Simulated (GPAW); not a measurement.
# STM contrast on WGe2As4 monolayer

What would a tunnelling microscope show on WGe2As4 monolayer?

Calculated with GPAW 26.7.0; GPAW, PAW setups; layer in a repeated cell with vacuum, relaxation of atoms and in-plane cell, in the first sound run; inputs show where later runs differ.

## (1) The starting structure

The cell holds 7 atoms: 4 As, 2 Ge and 1 W. Its edges and angles: a = 3.730 Å, b = 3.730 Å, c = 27.378 Å, α = 90.0°, β = 90.0°, γ = 120.0°. Vacuum lies along c.

## (2) Relaxing the atoms

Forces are removed first; all later runs use this geometry.

File run.py:

```python
import json
import numpy as np
from ase import Atoms
from ase.filters import FrechetCellFilter
from ase.optimize import BFGS
from gpaw import GPAW, PW

slab = Atoms(
    ['As', 'Ge', 'As', 'W', 'As', 'Ge', 'As'],
    positions=[
        [0.00000, 0.00000, 9.00000],
        [-0.00000, 2.15352, 9.86300],
        [-0.00000, 2.15352, 12.18300],
        [0.00000, 0.00000, 13.68924],
        [-0.00000, 2.15352, 15.19547],
        [-0.00000, 2.15352, 17.51547],
        [0.00000, 0.00000, 18.37847]],
    cell=[[3.73, 0.0, 0.0], [-1.865, 3.23027, 0.0], [0.0, 0.0, 27.3785]],
    pbc=[True, True, True])

slab.calc = GPAW(mode=PW(600), xc='PBE', kpts={'size': (9, 9, 1), 'gamma': True},
                 occupations={'name': 'fermi-dirac', 'width': 0.05}, nbands='200%',
                 convergence={'density': 1e-05}, maxiter=200,
                 symmetry={'tolerance': 1e-3}, txt='slab.txt')
result = {}
# The in-plane cell is free; stress needs a cell that repeats along all three vectors
path = []
opt = BFGS(FrechetCellFilter(slab, mask=[1, 1, 0, 0, 0, 1]), maxstep=0.2)
opt.attach(lambda: path.append((slab.get_potential_energy(), slab.positions.tolist(), slab.get_forces().tolist())))
result['relaxed'] = bool(opt.run(fmax=0.02, steps=45))
result['path'] = path
result['cell'] = slab.cell.tolist()
print('in-plane lattice', slab.cell.cellpar().round(4)[[0, 1, 5]])
energy = slab.get_potential_energy()
fermi = slab.calc.get_fermi_level()
v = slab.calc.get_electrostatic_potential().mean((0, 1)) - fermi
n = slab.calc.get_pseudo_density().mean((0, 1))
L = slab.cell[2, 2]
z = np.arange(len(v)) * L / len(v)
low, high = slab.positions[:, 2].min(), slab.positions[:, 2].max()
below, above = np.interp([low - 6.8, high + 6.8], z, v)
slopes = [np.interp(x, z, np.gradient(v, z)) for x in (low - 6.8, high + 6.8)]
eps = np.array([[slab.calc.get_eigenvalues(k, s) for k in range(len(slab.calc.get_ibz_k_points()))]
                for s in range(slab.calc.get_number_of_spins())]) - fermi
top, bottom = eps[eps < 0].max(), eps[eps > 0].min()
dipole = slab.get_dipole_moment()[2]
print(f'energy {energy:.4f} eV, Fermi level {fermi:.4f} eV, dipole {dipole:.5f} e A')
print(f'potential 6.8 A off the faces, from the Fermi level: lower {below:.4f} eV, upper {above:.4f} eV')
print(f'slope of the potential there: lower {slopes[0]:.5f}, upper {slopes[1]:.5f} eV/A')
print(f'nearest levels on the mesh: {top:.4f} and {bottom:.4f} eV')
print('magnetic moment', round(slab.get_magnetic_moment(), 3))
result.update(energy=energy, fermi=fermi, dipole=dipole, below=below, above=above, slopes=slopes, edges=[top, bottom],
              z=z.tolist(), v=v.tolist(), n=n.tolist(), positions=slab.positions.tolist(),
              forces=slab.get_forces(apply_constraint=False).tolist(), moments=slab.get_magnetic_moments().tolist())
json.dump(result, open('result.json', 'w'))
```

The run is started by

```
$ OMP_NUM_THREADS=1 OPENBLAS_NUM_THREADS=1 python run.py
```

Log:

```text
Step          Energy          fmax
BFGS:    0      -37.916858        2.967054
BFGS:    1      -38.327607        2.427704
BFGS:    2      -38.899181        0.648674
BFGS:    3      -38.921417        0.459880
BFGS:    4      -38.954738        0.560599
BFGS:    5      -39.022530        0.592535
BFGS:    6      -39.080398        0.445196
BFGS:    7      -39.107258        0.313222
BFGS:    8      -39.114457        0.233044
BFGS:    9      -39.117574        0.196885
BFGS:   10      -39.120126        0.147808
BFGS:   11      -39.123051        0.188553
BFGS:   12      -39.125840        0.168222
BFGS:   13      -39.127578        0.092803
BFGS:   14      -39.128132        0.036257
BFGS:   15      -39.128218        0.006967
in-plane lattice [  3.6856   3.6856 120.    ]
energy -39.1281 eV, Fermi level 0.7744 eV, dipole 0.00092 e A
potential 6.8 A off the faces, from the Fermi level: lower 4.6103 eV, upper 4.6116 eV
slope of the potential there: lower -0.00051, upper -0.00024 eV/A
nearest levels on the mesh: -0.2977 and 0.2768 eV
magnetic moment 0.0
```

Elapsed: 30 min, on 1 thread of Arm Neoverse V2, shared host; peak memory 0.8 GiB.

This step gave:

| Item | Value |
| --- | --- |
| dipole along the normal | 9.24e-4 e·Å |
| levels nearest the Fermi level on the mesh | -0.2977, 0.2768 eV from the Fermi level |

The electrostatic potential energy of an electron (without an applied field's), less the Fermi level, planar mean oscillates, so the rows of the table below give means over windows of 1.8 Å about each position, cut where the curve ends. Its maxima inside the range that stand out by 2 % of the span (Å: eV): 9.2: -8.97, 11.0: 1.91, 12.8: -6.66, 14.5: -6.66, 16.3: 1.92, 18.2: -8.97. Its minima: 8.6: -14.0, 9.8: -13.6, 12.2: -12.9, 13.7: -17.4, 15.1: -12.9, 17.6: -13.6, 18.7: -14.0.

The electrostatic potential energy of an electron (without an applied field's), less the Fermi level, planar mean by z; means over each step:

```tsv
z (Å)	electrostatic potential energy of an electron (without an applied field's), less the Fermi level, planar mean (eV)
0.90	4.61
2.70	4.61
4.50	4.61
6.30	4.43
8.10	-5.29
9.90	-7.60
11.70	-4.79
13.50	-11.5
15.30	-6.69
17.10	-5.25
18.90	-7.89
20.70	4.09
22.50	4.61
24.30	4.61
26.10	4.61
```

The pseudo valence density, planar mean oscillates, so the rows of the table below give means over windows of 1 Å about each position, cut where the curve ends. Its maxima inside the range that stand out by 2 % of the span (Å: e/Å³): 8.2: 0.247, 9.2: 0.415, 10.3: 0.219, 11.8: 0.245, 13.7: 1.15, 15.6: 0.245, 17.1: 0.219, 18.1: 0.415, 19.2: 0.247. Its minima: 8.6: 0.171, 9.8: 0.0607, 11.0: 0.112, 12.1: 0.174, 15.2: 0.174, 16.4: 0.112, 17.6: 0.0607, 18.8: 0.171.

Pseudo valence density, planar mean against z; means over each step:

```tsv
z (Å)	pseudo valence density, planar mean (e/Å³)
4	7.6e-6
5	1.2e-4
6	0.00184
7	0.0301
8	0.187
9	0.317
10	0.162
11	0.136
12	0.219
13	0.530
14	0.792
15	0.277
16	0.169
17	0.161
18	0.280
19	0.225
20	0.0769
21	0.00544
22	3.4e-4
23	2.1e-5
```

The relaxation lowered the energy of the cell by 1.21 eV (energies extrapolated to zero smearing; the optimiser's log prints free energies). The largest force left on a free atom is 0.0070 eV/Å.

## (3) The slab's potential

With the geometry fixed, the planar mean of the potential gives the vacuum level on each side.

This step: GPAW, PAW setups; slab in vacuum (GPAW 26.7.0).

The cell differs from the one that the last finished run ended in (c 27.378 → 28.231 Å).

File run.py:

```python
import json
import numpy as np
from ase import Atoms
from ase.dft.stm import STM
from gpaw import GPAW, PW

slab = Atoms(
    ['As', 'Ge', 'As', 'W', 'As', 'Ge', 'As'],
    positions=[
        [-0.00000, 0.00000, 9.00000],
        [-0.00000, 2.12788, 10.18517],
        [-0.00000, 2.12788, 12.65129],
        [-0.00000, 0.00000, 14.11543],
        [-0.00000, 2.12788, 15.57956],
        [-0.00000, 2.12788, 18.04568],
        [0.00000, -0.00000, 19.23085]],
    cell=[[3.68559, -0.0, 0.0], [-1.8428, 3.19181, 0.0], [0.0, 0.0, 28.2308]],
    pbc=[True, True, False])

slab.calc = GPAW(mode=PW(400), xc='PBE', kpts={'size': (9, 9, 1), 'gamma': True},
                 occupations={'name': 'fermi-dirac', 'width': 0.05}, nbands='200%',
                 convergence={'density': 1e-05}, maxiter=200,
                 poissonsolver={'dipolelayer': 'xy'},
                 symmetry={'tolerance': 1e-3}, txt='slab.txt')
result = {}
energy = slab.get_potential_energy()
fermi = slab.calc.get_fermi_level()
v = slab.calc.get_electrostatic_potential().mean((0, 1)) - fermi
n = slab.calc.get_pseudo_density().mean((0, 1))
L = slab.cell[2, 2]
z = np.arange(len(v)) * L / len(v)
low, high = slab.positions[:, 2].min(), slab.positions[:, 2].max()
below, above = np.interp([low - 6.8, high + 6.8], z, v)
slopes = [np.interp(x, z, np.gradient(v, z)) for x in (low - 6.8, high + 6.8)]
eps = np.array([[slab.calc.get_eigenvalues(k, s) for k in range(len(slab.calc.get_ibz_k_points()))]
                for s in range(slab.calc.get_number_of_spins())]) - fermi
top, bottom = eps[eps < 0].max(), eps[eps > 0].min()
dipole = slab.get_dipole_moment()[2]
print(f'energy {energy:.4f} eV, Fermi level {fermi:.4f} eV, dipole {dipole:.5f} e A')
print(f'potential 6.8 A off the faces, from the Fermi level: lower {below:.4f} eV, upper {above:.4f} eV')
print(f'slope of the potential there: lower {slopes[0]:.5f}, upper {slopes[1]:.5f} eV/A')
print(f'nearest levels on the mesh: {top:.4f} and {bottom:.4f} eV')
print('magnetic moment', round(slab.get_magnetic_moment(), 3))
result.update(energy=energy, fermi=fermi, dipole=dipole, below=below, above=above, slopes=slopes, edges=[top, bottom],
              z=z.tolist(), v=v.tolist(), n=n.tolist(), positions=slab.positions.tolist(),
              forces=slab.get_forces(apply_constraint=False).tolist(), moments=slab.get_magnetic_moments().tolist())

# Images need the states of the whole zone, up to time reversal
slab.calc = slab.calc.fixed_density(symmetry={'point_group': False}, txt='states.txt', nbands='290%',
                                    convergence={'bands': 'CBM+1.8'})
stm = STM(slab)
result['stm'] = []
for bias in [-2.0, -1.0, 1.5]:
    height = high + 3.5
    current = stm.get_averaged_current(bias, height)
    x, y, h = stm.scan(bias, current)
    i, f = divmod(height / L * stm.ldos.shape[2], 1)
    I = abs((1 - f) * stm.ldos[:, :, int(i)] + f * stm.ldos[:, :, int(i) + 1])
    print(f'bias {bias} V: mean current at 3.5 A {current:.4e}, corrugation {np.ptp(h):.4f} A')
    result['stm'].append(dict(bias=bias, current=current, h=(h - high).tolist(), I=I.tolist()))
json.dump(result, open('result.json', 'w'))
```

Log:

```text
energy -39.1070 eV, Fermi level 0.6120 eV, dipole 0.00286 e A
potential 6.8 A off the faces, from the Fermi level: lower 4.6202 eV, upper 4.6016 eV
slope of the potential there: lower -0.00018, upper 0.00018 eV/A
nearest levels on the mesh: -0.2976 and 0.2767 eV
magnetic moment 0.0
bias -2.0 V: mean current at 3.5 A 3.1024e-05, corrugation 0.3082 A
bias -1.0 V: mean current at 3.5 A 6.4542e-06, corrugation 0.2001 A
bias 1.5 V: mean current at 3.5 A 3.2508e-05, corrugation 0.2801 A
```

Run time: 4.7 min. Hardware: 1 thread; peak memory 0.64 GiB.

This step gave:

```
dipole along the normal                    : 0.002862 e·Å
levels nearest the Fermi level on the mesh : -0.2976, 0.2767 eV from the Fermi level
upper work function                        : 4.602 eV
lower work function                        : 4.620 eV
corrugation -2                             : 0.3082 Å
corrugation -1                             : 0.2001 Å
corrugation 1.5                            : 0.2801 Å
upper ionisation energy                    : 4.899 eV
```

The electrostatic potential energy of an electron (without an applied field's), less the Fermi level, planar mean oscillates, so the rows of the table below give means over windows of 1.78 Å about each position, cut where the curve ends. Its maxima inside the range that stand out by 2 % of the span (Å: eV): 9.6: -8.94, 11.4: 1.90, 13.3: -6.62, 15.0: -6.63, 16.8: 1.89, 18.6: -8.95. Its minima: 9.0: -14.0, 10.1: -13.6, 12.7: -12.9, 14.1: -17.4, 15.6: -12.9, 18.1: -13.6, 19.2: -14.0.

The electrostatic potential energy of an electron (without an applied field's), less the Fermi level, planar mean by z; means over each step:

```tsv
z (Å)	electrostatic potential energy of an electron (without an applied field's), less the Fermi level, planar mean (eV)
0.89	4.62
2.67	4.62
4.45	4.62
6.23	4.58
8.01	-0.405
9.79	-11.1
11.57	-1.47
13.35	-11.4
15.13	-10.2
16.91	-1.38
18.69	-11.6
20.47	1.70
22.25	4.58
24.03	4.60
25.81	4.60
27.59	4.60
```

The pseudo valence density, planar mean oscillates, so the rows of the table below give means over windows of 1.05 Å about each position, cut where the curve ends. Its maxima inside the range that stand out by 2 % of the span (Å: e/Å³): 8.6: 0.252, 9.6: 0.419, 10.7: 0.222, 12.1: 0.236, 14.2: 1.10, 16.1: 0.236, 17.6: 0.222, 18.6: 0.419, 19.7: 0.252. Its minima: 9.0: 0.172, 10.2: 0.0596, 11.3: 0.114, 12.5: 0.178, 15.7: 0.178, 16.9: 0.114, 18.0: 0.0596, 19.2: 0.172.

The pseudo valence density, planar mean by z; means over each step:

```tsv
z (Å)	pseudo valence density, planar mean (e/Å³)
4.73	1.8e-5
5.78	3.2e-4
6.83	0.00602
7.88	0.0920
8.93	0.245
9.98	0.243
11.03	0.154
12.08	0.191
13.13	0.371
14.18	0.859
15.23	0.328
16.28	0.182
17.33	0.157
18.38	0.266
19.43	0.228
20.48	0.0717
21.53	0.00437
22.58	2.3e-4
23.63	1.3e-5
```

Tip height over the top atom over a1 and a2. Sample bias -2 V, constant current at the mean current 3.5 Å over the top atom.

Ten even steps from '0' (3.35 Å) to '9' (3.66 Å):
```
998765422224567899
987654311134567899
876543211234567888
765432000234567777
654320000234566666
443200000234455555
321100001123444444
221100011222333332
221222212222222222
223333322211111112
344444432211001122
455555443210001234
666666543210012345
777776543211123456
888876543211234567
999876543212345678
999876542222456789
999876432223467899
```
Columns: a1 from 0 to 0.944; rows upwards: a2 from 0 to 0.944.

Local density of states summed over the bias window over a1 and a2. Sample bias -2 V, constant height 3.5 Å over the top atom.

Values in units of 1e-5 arbitrary, 12 rows by 16 columns, each cell a mean:
```
4.7 4.5 4.1 3.7 3.3 2.9 2.7 2.5 2.5 2.7 3.0 3.4 3.9 4.3 4.6 4.7
4.3 4.1 3.7 3.3 2.9 2.7 2.5 2.4 2.5 2.8 3.1 3.5 3.9 4.2 4.4 4.5
3.7 3.4 3.1 2.8 2.6 2.4 2.3 2.4 2.5 2.8 3.1 3.4 3.7 3.9 3.9 3.9
3.2 3.0 2.7 2.5 2.4 2.3 2.3 2.4 2.5 2.8 3.0 3.2 3.4 3.5 3.5 3.4
2.7 2.6 2.5 2.4 2.3 2.3 2.3 2.4 2.5 2.7 2.8 2.9 2.9 3.0 2.9 2.8
2.6 2.5 2.5 2.5 2.5 2.5 2.5 2.5 2.5 2.6 2.6 2.6 2.6 2.6 2.6 2.6
2.7 2.7 2.8 2.8 2.8 2.8 2.7 2.6 2.5 2.5 2.4 2.4 2.4 2.5 2.5 2.6
3.0 3.1 3.2 3.2 3.2 3.1 2.9 2.7 2.6 2.4 2.4 2.4 2.4 2.5 2.6 2.8
3.6 3.8 3.8 3.8 3.6 3.4 3.1 2.8 2.6 2.4 2.4 2.4 2.6 2.8 3.1 3.3
4.1 4.2 4.2 4.1 3.8 3.5 3.1 2.8 2.6 2.5 2.5 2.6 2.8 3.2 3.5 3.9
4.6 4.7 4.5 4.2 3.8 3.4 3.0 2.7 2.5 2.5 2.7 2.9 3.3 3.7 4.1 4.4
4.8 4.7 4.5 4.1 3.7 3.3 2.9 2.6 2.5 2.6 2.8 3.2 3.6 4.0 4.4 4.7
```
Columns: a1 from 0 to 0.944; rows upwards: a2 from 0 to 0.944.

Tip height over the top atom over a1 and a2. Sample bias -1 V, constant current at the mean current 3.5 Å over the top atom.

Ten even steps from '_' (3.40 Å) to '@' (3.60 Å):
```
@@@@%%##**++==::::::::==++**##%%@@@@
@@%%##**++==--::..::--==++**##%%@@@@
%%##**++==--::....::--==++**##%%%%%%
##**++==--::..__..::--==++**########
**++==--::..____..::--==++****####**
====--::..______..::--====++++**++++
--::::..________..::::--============
::::..............::::--------------
::::::::::::::::::::::::::::::::::::
::::----------::::::..............::
--============----::............::--
==++++++++++====--::....__....::--==
************++==--::........::--==++
##########**++==--::......::--==++**
%%%%%%%%####**==--::....::--==**####
@@@@@@%%####++==--::..::--==++####%%
@@@@@@%%##**++==--::::--==++**##%%@@
@@@@@@%%##**==--::::::--==**##%%@@@@
```
Columns: a1 from 0 to 0.944; rows upwards: a2 from 0 to 0.944.

Local density of states summed over the bias window over a1 and a2. Sample bias -1 V, constant height 3.5 Å over the top atom.

Values in units of 1e-6 arbitrary, 12 rows by 16 columns, each cell a mean:
```
8.4 8.1 7.7 7.3 6.7 6.3 5.9 5.7 5.8 6.0 6.4 6.9 7.4 7.9 8.2 8.4
8.0 7.6 7.2 6.7 6.3 5.9 5.6 5.6 5.7 6.0 6.5 7.0 7.4 7.8 8.0 8.1
7.2 6.9 6.5 6.1 5.7 5.5 5.4 5.5 5.7 6.0 6.5 6.9 7.2 7.4 7.5 7.4
6.6 6.3 6.0 5.7 5.5 5.4 5.4 5.5 5.7 6.0 6.3 6.6 6.8 7.0 7.0 6.8
6.0 5.8 5.6 5.5 5.4 5.4 5.5 5.6 5.7 5.9 6.1 6.2 6.3 6.3 6.3 6.2
5.8 5.7 5.7 5.6 5.6 5.6 5.7 5.7 5.8 5.8 5.8 5.9 5.9 5.9 5.9 5.8
5.9 6.0 6.1 6.1 6.1 6.0 6.0 5.9 5.8 5.7 5.6 5.6 5.6 5.6 5.7 5.8
6.3 6.5 6.6 6.6 6.6 6.4 6.2 6.0 5.8 5.6 5.5 5.5 5.6 5.7 5.9 6.1
7.1 7.3 7.3 7.3 7.1 6.8 6.5 6.1 5.8 5.6 5.5 5.6 5.8 6.1 6.4 6.8
7.7 7.9 7.8 7.7 7.4 7.0 6.5 6.1 5.8 5.6 5.7 5.8 6.1 6.6 7.0 7.4
8.3 8.3 8.2 7.8 7.4 6.9 6.4 6.0 5.8 5.7 5.9 6.3 6.7 7.2 7.7 8.1
8.5 8.4 8.2 7.7 7.2 6.7 6.2 5.9 5.8 5.9 6.1 6.6 7.1 7.6 8.1 8.4
```
Columns: a1 from 0 to 0.944; rows upwards: a2 from 0 to 0.944.

Tip height over the top atom over a1 and a2. Sample bias 1.5 V, constant current at the mean current 3.5 Å over the top atom.

Values in Å, 12 rows by 16 columns, each cell a mean:
```
3.59 3.57 3.55 3.53 3.50 3.47 3.44 3.42 3.42 3.45 3.48 3.51 3.54 3.56 3.58 3.59
3.57 3.55 3.52 3.49 3.45 3.41 3.38 3.38 3.40 3.43 3.47 3.51 3.54 3.56 3.57 3.58
3.53 3.51 3.47 3.43 3.38 3.35 3.34 3.34 3.38 3.43 3.47 3.51 3.53 3.55 3.56 3.55
3.50 3.47 3.43 3.38 3.34 3.32 3.32 3.34 3.39 3.44 3.48 3.51 3.53 3.54 3.54 3.53
3.47 3.43 3.39 3.36 3.34 3.33 3.34 3.37 3.42 3.46 3.49 3.51 3.52 3.52 3.52 3.50
3.46 3.42 3.40 3.37 3.36 3.37 3.39 3.42 3.45 3.48 3.50 3.51 3.52 3.51 3.50 3.48
3.47 3.45 3.44 3.43 3.43 3.44 3.45 3.47 3.49 3.50 3.51 3.51 3.51 3.51 3.50 3.48
3.49 3.49 3.48 3.48 3.48 3.49 3.49 3.50 3.51 3.51 3.51 3.52 3.51 3.51 3.50 3.50
3.53 3.53 3.53 3.53 3.53 3.53 3.52 3.52 3.52 3.51 3.51 3.52 3.52 3.52 3.52 3.53
3.56 3.56 3.56 3.55 3.55 3.54 3.53 3.52 3.51 3.51 3.51 3.51 3.52 3.53 3.54 3.55
3.59 3.59 3.58 3.57 3.55 3.53 3.52 3.50 3.49 3.49 3.50 3.51 3.53 3.55 3.56 3.57
3.60 3.59 3.58 3.56 3.54 3.51 3.49 3.47 3.46 3.47 3.49 3.51 3.53 3.55 3.57 3.59
```
Columns: a1 from 0 to 0.944; rows upwards: a2 from 0 to 0.944.

(Part 1 of 2 ends here.)

[Logs are printed without paths, hosts, clocks, repeated set-up lines and the standing remarks that a program may print on its own settings, such as how far it seeks lower states.]

[Hosts, paths, dates, database ids (printed as entryN), source tags and the programs' standing remarks are cut or masked in the printed files.]
